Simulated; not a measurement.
## NaSnF3 (model cell, started as cubic perovskite with Sn in the octahedra), mode at Γ of 192.9i cm⁻¹, pattern of space group no. 99: energy from the parent against largest atomic shift, fitted and tested on a withheld row

System: NaSnF3 (model cell, started as cubic perovskite with Sn in the octahedra), mode at Γ of 192.9i cm⁻¹, pattern of space group no. 99, 1 Na, 1 Sn and 3 F in the cell. Cell as run: a = 4.550, b = 4.550, c = 4.550 Å, angles 90.0, 90.0, 90.0°, 5 atoms. From the study “What NaSnF3 (model cell, started as cubic perovskite with Sn in the octahedra) distorts into”.

Method: DFT LDA, scalar-relativistic, plane waves, PAW; PAW set soft_1. Settings shared by all rows: cutoff 420 eV. Each path keeps the symmetry of its pattern, so a lower phase may lie along a pattern not tried. Spin-orbit coupling is left out, which can matter for the heavy elements here. The starting cell was built on a prototype and not taken from a measurement, so the phase need not exist.

Results; the value marked ? is withheld:

```tsv
largest atomic shift (Å)	energy from the parent (meV/atom)
0	0.0
0.04	-1.1
0.08	-4.1
0.14	-11.3
0.22	-22.6
0.32	?
0.45	3.0
0.6	170.8
```

Q: Fit the rows given and predict the energy from the parent at largest atomic shift = 0.32 Å.

**Law.** Measured from the parent, where it is zero, the energy is expanded in even powers of the amplitude, as for a mode whose two signs are alike. In symbols, E = c2 u² + c4 u⁴ + c6 u⁶, with energy from the parent in meV/atom.

**Fit.** Least squares on 6 rows gives c2 = -629.978, c4 = 3334.48 and c6 = -740.722.

```tsv
largest atomic shift (Å)	computed	fit	computed − fit
0.04	-1.1	-1.00	-0.10
0.08	-4.1	-3.90	-0.20
0.14	-11.3	-11.07	-0.23
0.22	-22.6	-22.76	0.16
0.45	3.0	3.01	-0.01
0.6	170.8	170.80	0.00
```

The quadratic term is negative, so the parent is unstable along this mode; the fit's minimum lies at u = 0.312 Å, 30.4 meV/atom down.

**Prediction.** At largest atomic shift = 0.32 Å the law predicts -30.34 meV/atom. The computed value is -29.2 meV/atom, 1.14 above the prediction. The row lies between fitted rows, so this is an interpolation. The miss is 7.7 times the rms residual of the fit, 0.15.

Wall times in the study that this comes from, which may hold more runs than are used here (LDA, NaSnF3, 5 atoms, cutoff 420 eV), all on 8 threads of Arm Neoverse V2, shared host:

| run | k-mesh | q-mesh | runs | wall time |
| --- | --- | --- | --- | --- |
| SCF | 4×4×4 | – | 1 | 0.57 s |
| cell relaxation | 6×6×6 | – | 1 | 3.2 s |
| cell relaxation | 8×8×8 | – | 2 | 1.9 to 3.5 s each |
| DFPT phonons | 8×8×8 | – | 1 | 49 s |
| cell relaxation | 12×12×12 | – | 1 | 3.9 s |
| DFPT phonons | 12×12×12 | – | 1 | 2.2 min |
| DFPT phonons | 12×12×12 | 2×2×2 | 1 | 3.6 min |
| SCF | 12×12×12 | – | 9 | 2.6 to 18 s each |

[Logs are printed without paths, hosts, clocks, repeated set-up lines and the standing remarks that a program may print on its own settings, such as how far it seeks lower states.]

[Hosts, paths, dates, database ids (printed as entryN), source tags and the programs' standing remarks are cut or masked in the printed files.]
